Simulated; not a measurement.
**Phonon-limited resistivity of Li2Re in the C11b ordering**

How good a conductor is Li2Re in the C11b ordering when only phonons scatter, and how much computing does the answer need?

Main program and level: unnamed code; DFT PBE, scalar-relativistic, plane waves, PAW.

This is a report of a sequence of runs, with most program output left out.

The structure was built from a prototype and need not be the compound's stable phase.

### Step 1. The starting structure

The structure is tetragonal, space group I4/mmm (No. 139). The conventional cell has a = 3.366 Å, b = 3.366 Å, c = 10.098 Å, α = 90.00°, β = 90.00°, γ = 90.00°. Nearest to Re lie 8 Li at 2.92 Å. Nearest to Li lie 4 Re at 2.92 Å and 4 Li at 2.92 Å. Farther neighbours are not listed.

### Step 2. Rough relaxation

Large forces or a large pressure at the start call for a first relaxation with loose thresholds.

The input, input.yaml:

```yaml
crystal:
  lattice:
    - [3.36613, 0.0, 0.0]
    - [0.0, 3.36613, 0.0]
    - [1.68306, 1.68306, 5.04919]
  atoms:
    - { symbol: Re, position: [0.0, 0.0, 0.0] }
    - { symbol: Li, position: [0.66666667, 0.66666667, 0.66666667] }
    - { symbol: Li, position: [0.33333333, 0.33333333, 0.33333333] }
kpoints:
  mp_grid: { grid: [6, 6, 6] }
hamiltonian:
  xc: pbe
scf:
  occupations: { method: gaussian, width: 0.1 }
output:
  forces: true
  stress: true
  eigenvalues: true
relax:
  adjacent_minimum: "off"
  f_tol: 0.05
  max_steps: 80
  cell: { stress_tol: 0.5 }
```

Started as:

```console
$ dft run input.yaml --threads 4 --pin off --max-ram 8192MiB --backend cpu --events-out ev --progress --plain --runs-dir out
```

Elapsed: 7.8 s, on 4 threads of Arm Neoverse V2, shared host; peak memory 0.34 GiB; 26 s of CPU time.

Step by step:

| step | energy less that of the first step (eV) | largest force component (eV/Å) | pressure (GPa) | volume (Å³) |
| --- | --- | --- | --- | --- |
| 1 | 0.0000 | 0.0750 | -15.20 | 57.21 |
| 2 | -0.6974 | 0.1432 | -14.02 | 51.11 |
| 3 | -1.3230 | 0.2375 | -11.77 | 46.04 |
| 4 | -1.8497 | 0.2338 | -7.28 | 41.62 |
| 5 | -2.1945 | 0.0646 | -0.30 | 38.13 |
| 6 | -2.3192 | 0.0952 | 4.03 | 37.57 |
| 7 | -2.4205 | 0.0391 | 2.65 | 38.91 |
| 8 | -2.5061 | 0.0926 | 2.31 | 39.82 |
| 9 | -2.5755 | 0.1084 | 2.22 | 40.96 |
| 10 | -2.6161 | 0.1315 | -0.15 | 42.08 |
| 11 | -2.6181 | 0.0326 | -0.12 | 42.61 |
| 12 | -2.6214 | 0.0064 | 0.18 | 42.28 |
| 13* | -2.6813 | 0.0028 | 1.93 | 42.28 |
| 14 | -2.7205 | 0.0214 | 0.60 | 43.71 |
| 15 | -2.7404 | 0.0232 | 1.01 | 44.57 |
| 16 | -2.7415 | 0.0219 | -0.39 | 45.51 |
| 17 | -2.7421 | 0.0076 | -0.03 | 45.25 |
| 18* | -2.7435 | 0.0074 | 0.00 | 45.25 |

Relaxation steps marked * repeat the geometry before them on a plane-wave basis chosen anew for their cell, so energy and pressure can jump there.

Forces are held to the 16 operations that the run works with; a distortion that breaks them can't arise in this run.

| cell as run | before | after | change |
| --- | --- | --- | --- |
| a (Å) | 3.366 | 2.539 | -24.6 % |
| b (Å) | 3.366 | 2.539 | -24.6 % |
| c (Å) | 5.582 | 7.247 | +29.8 % |
| α (°) | 72.45 | 79.91 | +10.3 % |
| β (°) | 72.45 | 79.91 | +10.3 % |
| volume (Å³/atom) | 19.07 | 15.08 | -20.9 % |

The atoms that moved most (Å, as changes of fractional coordinates times the final cell):

| atom | dx | dy | dz | length |
| --- | --- | --- | --- | --- |
| Li2 | 0.000 | 0.000 | 0.163 | 0.163 |
| Li3 | 0.000 | 0.000 | -0.163 | 0.163 |

Final coordinates:

```xyz
3
Lattice="2.5387 0.0000 0.0000 0.0000 2.5387 0.0000 1.2693 1.2693 7.0210" Properties=species:S:1:pos:R:3 pbc="T T T"
Re    0.0000    0.0000    0.0000
Li    2.5387    2.5387    4.8436
Li    1.2694    1.2694    2.1774
```

This step gave:

```
pressure          : -0.001028 GPa
volume per atom   : 15.08 Å³
metallic on mesh  : yes
gap on the k-mesh : 0 eV
```

The largest force is now 0.0074 eV/Å and the largest stress component 0.15 GPa.

### Step 3. Relaxing cell and atoms

The structure is brought to rest under this functional.

input.yaml, the sections that differ from step 2:

```yaml
crystal:
  lattice:
    - [2.5387061056, 0.0, 1.257e-06]
    - [0.0, 2.5387061056, 1.257e-06]
    - [1.2693495765, 1.2693495765, 7.0210127532]
  atoms:
    - { symbol: Re, position: [0.0, 0.0, 0.0] }
    - { symbol: Li, position: [0.6550622096, 0.6550622096, 0.6898755808] }
    - { symbol: Li, position: [0.3449377904, 0.3449377904, 0.3101244192] }
kpoints:
  mp_grid: { grid: [12, 12, 12] }
relax:
  adjacent_minimum: "off"
  f_tol: 0.005
  max_steps: 80
  cell: { stress_tol: 0.05 }
# hamiltonian, scf, output: as in step 2
```

Elapsed: 6.8 s, on 4 threads; peak memory 0.42 GiB; 26 s of CPU time.

Step by step:

| step | energy less that of the first step (eV) | largest force component (eV/Å) | pressure (GPa) | volume (Å³) |
| --- | --- | --- | --- | --- |
| 1 | 0.0000 | 0.0137 | 1.20 | 45.25 |
| 2 | -0.0006 | 0.0265 | -0.93 | 46.12 |
| 3 | -0.0019 | 0.0100 | -0.01 | 45.81 |
| 4 | -0.0020 | 0.0005 | 0.00 | 45.75 |
| 5 | -0.0022 | 0.0005 | 0.00 | 45.75 |

The log counts 1 steps on a newly chosen plane-wave basis, not all of them marked here; energy and pressure can jump at such steps.

| conventional cell, symmetrised | before | after | change |
| --- | --- | --- | --- |
| a (Å) | 2.539 | 2.551 | +0.5 % |
| b (Å) | 2.539 | 2.551 | +0.5 % |
| c (Å) | 14.042 | 14.066 | +0.2 % |
| volume (Å³/atom) | 15.08 | 15.25 | +1.1 % |

Final coordinates:

```xyz
3
Lattice="2.5506 0.0000 0.0000 0.0000 2.5506 0.0000 1.2753 1.2753 7.0331" Properties=species:S:1:pos:R:3 pbc="T T T"
Re    0.0000    0.0000    0.0000
Li    2.5506    2.5506    4.8558
Li    1.2753    1.2753    2.1774
```

This step gave:

* pressure: -0.002915 GPa
* volume per atom: 15.25 Å³

The largest force is now 4.5e-4 eV/Å and the largest stress component 0.0066 GPa.

### Step 4. Relaxing tightly for phonons

Phonons are second derivatives about the minimum, so the remaining forces must be small: the thresholds are tightened.

The input, input.yaml:

```yaml
crystal:
  lattice:
    - [2.55060986, 0.0, 1.2629e-06]
    - [0.0, 2.55060986, 1.2629e-06]
    - [1.2753014477, 1.2753014477, 7.033134647]
  atoms:
    - { symbol: Re, position: [0.0, 0.0, 0.0] }
    - { symbol: Li, position: [0.6547923332, 0.6547923332, 0.6904153337] }
    - { symbol: Li, position: [0.3452076668, 0.3452076668, 0.3095846663] }
kpoints:
  mp_grid: { grid: [12, 12, 12] }
hamiltonian:
  xc: pbe
scf:
  occupations: { method: methfessel_paxton, width: 0.2 }
output:
  forces: true
  stress: true
  eigenvalues: true
  write_density: true
  write_potential: true
  elf: true
  volumetric_format: npy
relax:
  adjacent_minimum: "off"
  f_tol: 0.001
  max_steps: 60
  cell: { stress_tol: 0.01 }
```

The job ended after 5.4 s (4 threads; peak memory 0.42 GiB).

Little changed from the start: no atom moved by 0.005 Å and no cell edge by 0.1 %.

This step gave:

| Item | Value |
| --- | --- |
| pressure | -0.001021 GPa |
| volume per atom | 15.26 Å³ |

ELF in the ac plane of the cell as run, not the conventional one, at fractional y = 0.345, with atoms of Li within 0.2 Å of it. It is the smooth field of the valence electrons, not physical close to the nuclei.

Ten even steps from '0' (0.01) to '9' (0.99), each cell a mean:
```
4432223332224
3322223332223
2222233433222
3333333333333
4444432222234
4554321000123
3444310000002
2444310000001
3444421000011
4555544322223
5666665554455
6555555666666
4322223455655
1000000123443
0013431001221
0049998200120
0039999400121
1003665100233
4210000002444
4432111223445
4433333333444
3333334333333
3322234332233
4432233322234
```
Columns run along a (2.6 Å), rows up along c (7.3 Å). Atoms in or near the plane, at fractional coordinates: Li at (0.35, 0.31).

Valence density in the ac plane of the cell as run, not the conventional one, at fractional y = 0.345, with atoms of Li within 0.2 Å of it. It is the smooth field of the valence electrons, not physical close to the nuclei.

Ten steps, logarithmic in the rise over the least value, from '0' (0.1 e/Å³) to '9' (7.2 e/Å³), each cell a mean:
```
6654333333456
5554332223345
4443322222233
3332222222222
2222111111111
1111111111111
0000000011000
0000000000000
0000000000000
0000000000000
0000000000000
0000000000000
0000000000000
0000000000000
0024553000000
0158997400000
0158998510000
0125786410000
1111232111111
2211111111222
3222222222233
4333222223334
5543332233445
6654333333456
```
Columns run along a (2.6 Å), rows up along c (7.3 Å). Atoms in or near the plane, at fractional coordinates: Li at (0.35, 0.31).

Electrostatic potential energy in the ac plane of the cell as run, not the conventional one, at fractional y = 0.345, with atoms of Li within 0.2 Å of it. With pseudopotentials it is smooth inside the atoms' cores, unlike the true potential.

Ten even steps from '_' (-18 eV) to '@' (11 eV), each cell a mean:
```
____::==**%%@@@@%%##++--..
::::--++##%%@@@@@@%%##++--
******##%%%%@@@@@@@@%%####
%%%%%%%%@@@@@@@@@@@@@@@@%%
@@@@@@@@@@@@@@@@@@@@@@@@@@
@@@@@@@@@@@@%%%%%%%%%%@@@@
@@@@@@@@@@@@%%######%%%%@@
@@@@@@@@@@@@%%%%####%%%%@@
@@@@@@@@@@@@@@%%%%%%%%%%@@
@@@@@@@@@@@@@@@@@@@@@@@@@@
@@@@@@@@@@@@@@@@@@@@@@@@@@
@@@@@@@@@@@@@@@@@@@@@@@@@@
@@@@@@@@@@@@@@@@@@@@@@@@@@
@@%%%%######%%%%@@@@@@@@@@
%%##++--::--++##%%@@@@@@@@
%%++::________--##%%@@@@%%
%%**::________::**%%%%@@%%
@@%%++::..__..--**%%@@@@@@
@@@@%%##**++**##%%@@@@@@@@
@@@@@@@@@@@@@@@@@@@@@@@@@@
%%@@@@@@@@@@@@@@@@@@@@@@%%
####%%%%@@@@@@@@@@%%%%####
--==++##%%@@@@@@%%##**++==
__..--++##%%@@@@%%##++--..
```
Columns run along a (2.6 Å; values clipped at the 3rd and 97th percentile), rows up along c (7.3 Å). Atoms in or near the plane, at fractional coordinates: Li at (0.35, 0.31).

The largest force is now 3.8e-4 eV/Å and the largest stress component 0.0053 GPa, small enough for phonons.

### Step 5. Lattice stability: q 2×2×2, k 6×6×6

Before any scattering is computed, the phonons show whether the structure is a minimum.

The input, input.yaml:

```yaml
crystal:
  lattice:
    - [2.5505506501, 0.0, 1.2629e-06]
    - [0.0, 2.5505506501, 1.2629e-06]
    - [1.2752718415, 1.2752718415, 7.0355655402]
  atoms:
    - { symbol: Re, position: [0.0, 0.0, 0.0] }
    - { symbol: Li, position: [0.6547665215, 0.6547665215, 0.690466957] }
    - { symbol: Li, position: [0.3452334785, 0.3452334785, 0.309533043] }
kpoints:
  mp_grid: { grid: [6, 6, 6] }
hamiltonian:
  xc: pbe
scf:
  occupations: { method: methfessel_paxton, width: 0.2 }
output:
  eigenvalues: true
phonons:
  method: dfpt
  qmesh: [2, 2, 2]
  temperatures: { t_max: 1000, t_step: 50 }
  qpath:
    path:
      - [[0.0, 0.0, 0.0], [0.5, 0.5, 0.5], [0.5, 0.5, 0.75], [0.5, 0.0, 0.5], [0.0, 0.0, 0.0], [0.0, 0.0, 0.5], [0.48357218, 0.0, 0.74178609]]
      - [[0.51642782, 0.0, 0.25821391], [0.0, 0.0, 0.0]]
      - [[0.5, 0.5, 0.5], [0.51642782, 0.48357218, 0.5]]
      - [[0.48357218, 0.48357218, 0.98357218], [0.0, 0.0, 0.5]]
    npoints: 10
```

Elapsed: 37 s, on 4 threads; peak memory 0.52 GiB; 2.4 min of CPU time.

Numbers from this step:

| Item | Value |
| --- | --- |
| zero point energy | 0.1435 eV/cell |
| share of imaginary modes in the plain interpolation between solved wavevectors | 0 |
| highest frequency, solved or plainly interpolated | 467.8 cm⁻¹ |
| Debye temperature (second moment) | 537 K |

Solved on the 2×2×2 mesh alone; all other wavevectors are interpolated. Phonon branches along the path, in cm⁻¹:

| point | branch 1 | branch 2 | branch 3 | branch 4 | branch 5 | branch 6 | branch 7 | branch 8 | branch 9 |
| --- | --- | --- | --- | --- | --- | --- | --- | --- | --- |
| Γ | 0 | 0 | 0 | 211 | 211 | 217 | 217 | 354 | 389 |
| halfway | 92 | 94 | 120 | 328 | 344 | 345 | 348 | 349 | 369 |
| X | 113 | 144 | 153 | 326 | 328 | 445 | 449 | 460 | 462 |
| halfway | 120 | 144 | 148 | 326 | 328 | 446 | 448 | 461 | 462 |
| P | 135 | 135 | 144 | 326 | 328 | 447 | 447 | 461 | 461 |
| halfway | 100 | 118 | 144 | 337 | 338 | 342 | 342 | 441 | 461 |
| N | 43 | 85 | 154 | 154 | 164 | 346 | 356 | 426 | 468 |
| halfway | 22 | 60 | 114 | 184 | 194 | 331 | 350 | 360 | 381 |
| Γ | 0 | 0 | 0 | 211 | 211 | 217 | 217 | 354 | 389 |
| halfway | 14 | 14 | 35 | 204 | 204 | 222 | 222 | 348 | 386 |
| M | 21 | 21 | 50 | 200 | 200 | 225 | 225 | 341 | 383 |
| halfway | 26 | 63 | 110 | 182 | 198 | 325 | 341 | 363 | 371 |
| S | 43 | 85 | 153 | 155 | 163 | 346 | 356 | 425 | 468 |
| jump to S0 | 43 | 85 | 153 | 155 | 163 | 346 | 356 | 425 | 468 |
| halfway | 22 | 61 | 116 | 182 | 193 | 334 | 356 | 361 | 383 |
| Γ | 0 | 0 | 0 | 211 | 211 | 217 | 217 | 354 | 389 |
| jump to X | 113 | 144 | 153 | 326 | 328 | 445 | 449 | 460 | 462 |
| halfway | 113 | 144 | 153 | 326 | 328 | 445 | 449 | 460 | 462 |
| R | 113 | 144 | 153 | 326 | 329 | 445 | 448 | 460 | 461 |
| jump to G | 113 | 144 | 153 | 326 | 329 | 445 | 448 | 460 | 461 |
| halfway | 89 | 95 | 114 | 325 | 333 | 333 | 350 | 352 | 360 |
| M | 21 | 21 | 50 | 200 | 200 | 225 | 225 | 341 | 383 |

Lowest modes at the softest wavevector of the mesh. The modes at q = (0.000, 0.000, 0.500) (shares of kinetic energy by element, %):

| mode | frequency (cm⁻¹) | Re % | Li % |
| --- | --- | --- | --- |
| 1 | 20.7 | 95 | 5 |
| 2 | 20.7 | 95 | 5 |
| 3 | 50.2 | 96 | 4 |
| 4 | 200.2 | 0 | 100 |
| 5 | 200.2 | 0 | 100 |
| 6 | 225.0 | 5 | 95 |

Displacements in mode 1 (20.7 cm⁻¹), the largest set to 1, in the home cell:
```
Re1  1.00  0.51  0.00
Li2 -0.86 -0.44  0.00
Li3  0.86  0.44  0.00
```

Displacements in mode 6 (225.0 cm⁻¹), the largest set to 1, in the home cell:
```
Re1  0.00 -0.06  0.00
Li2 -0.01 -1.00  0.00
Li3  0.01  1.00  0.00
```

Among the solved wavevectors the lowest mode, translations apart, is 20.7 cm⁻¹, so these are real on this k mesh.

### Step 6. Coupling and resistivity: q 2×2×2, k 6×6×6, scattering 12×12×12

A first run on coarse meshes.

input.yaml: that of step 5 with these lines changed.

```diff
@@ -28 +28,5 @@
     npoints: 10
+  electrical_resistivity:
+    mesh: [12, 12, 12]
+    temperatures: [20.0, 50.0, 77.0, 100.0, 150.0, 200.0, 300.0, 400.0, 600.0, 800.0]
+  electron_occupations: "off"
```

Run time: 80 s. Hardware: 4 threads; peak memory 0.78 GiB; 5.1 min of CPU time.

This step gave:

- resistivity at 300 K: 18.83 μΩ cm, mean of the axes
- coupling constant λ: 0.5375
- density of states at the Fermi level: 0.6721 states/eV a spin and cell
- log mean phonon energy ħω_log: 12.63 meV
- transport coupling constant λ_tr: 0.5767, 0.5767, 0.3872 (xx, yy, zz)
- Drude plasma energy: 6.51, 6.51, 3.733 eV (xx, yy, zz)
- resistivity times mean free path: 8.343, 8.343, 20.78 × 10⁻¹⁶ Ω m² (xx, yy, zz)
- second-moment phonon energy ħω₂: 20.65 meV, from the broadened α²F curve

The Eliashberg function α²F has structure finer than the step of the table below, so its rows give means over 2 meV, whole bins alone (the curve runs from 0.227 to 57.8 meV). Peaks (meV: height): α²F 10.6: 0.325, 13.8: 0.250, 17.4: 0.372, 42.4: 0.164, 47.4: 0.145, 52.8: 0.117; α²F tr 10.6: 0.204, 18.4: 0.418, 42.4: 0.176, 47.4: 0.164.

Table of Eliashberg function α²F by phonon energy; means over each step:

| phonon energy (meV) | α²F | α²F tr |
| --- | --- | --- |
| 2 | 0.00690 | 0.00425 |
| 4 | 0.0352 | 0.0324 |
| 6 | 0.0621 | 0.0673 |
| 8 | 0.0701 | 0.0722 |
| 10 | 0.197 | 0.142 |
| 12 | 0.195 | 0.164 |
| 14 | 0.216 | 0.200 |
| 16 | 0.228 | 0.235 |
| 18 | 0.271 | 0.356 |
| 20 | 0.0114 | 0.0209 |
| 22 | 0.00653 | 0.00527 |
| 24 | 0.0155 | 0.0128 |
| 26 | 0.0302 | 0.0224 |
| 28 | 0.0325 | 0.0253 |
| 30 | 0.0255 | 0.0219 |
| 32 | 0.0255 | 0.0234 |
| 34 | 0.0297 | 0.0282 |
| 36 | 0.0290 | 0.0267 |
| 38 | 0.0285 | 0.0264 |
| 40 | 0.0359 | 0.0354 |
| 42 | 0.119 | 0.126 |
| 44 | 0.0929 | 0.0999 |
| 46 | 0.0903 | 0.0950 |
| 48 | 0.0986 | 0.0921 |
| 50 | 0.0583 | 0.0527 |
| 52 | 0.0896 | 0.0658 |
| 54 | 0.0656 | 0.0620 |
| 56 | 0.0365 | 0.0395 |

Resistivity, by row:

| T (K) | ρ_xx (μΩ cm) | ρ_yy | ρ_zz | ρ by Ziman's lowest order, mean | ρ by relaxation times, mean | within 2 % of the coarser mesh |
| --- | --- | --- | --- | --- | --- | --- |
| 20 | 0.06915 | 0.06915 | 0.1246 | 0.1655 | 0.1141 | no |
| 50 | 0.8986 | 0.8986 | 1.759 | 1.61 | 1.337 | no |
| 77 | 2.091 | 2.091 | 4.204 | 3.5 | 3.078 | no |
| 100 | 3.201 | 3.201 | 6.546 | 5.229 | 4.713 | no |
| 150 | 5.742 | 5.742 | 12.13 | 9.141 | 8.53 | no |
| 200 | 8.332 | 8.332 | 17.99 | 13.11 | 12.48 | no |
| 300 | 13.45 | 13.45 | 29.6 | 20.95 | 20.29 | no |
| 400 | 18.48 | 18.48 | 40.84 | 28.7 | 27.91 | no |
| 600 | 28.6 | 28.6 | 62.65 | 44.46 | 42.92 | no |
| 800 | 39 | 39 | 84.27 | 61.14 | 58.04 | no |

Some states were left unconverged by the eigensolver. By its own test the run is not converged in the mesh. λ = 0.537 and 18.8 μΩ cm at 300 K. The run's own test puts 34 % between its two finest meshes on the component of the resistivity at 300 K that moves most, so it is not converged. By the run's own test λ moves by 71 % between its two finest scattering meshes.

[end of part 1 of 2]

[Logs are printed without paths, hosts, clocks, repeated set-up lines and the standing remarks that a program may print on its own settings, such as how far it seeks lower states.]

[Hosts, paths, dates, database ids (printed as entryN), source tags and the programs' standing remarks are cut or masked in the printed files.]
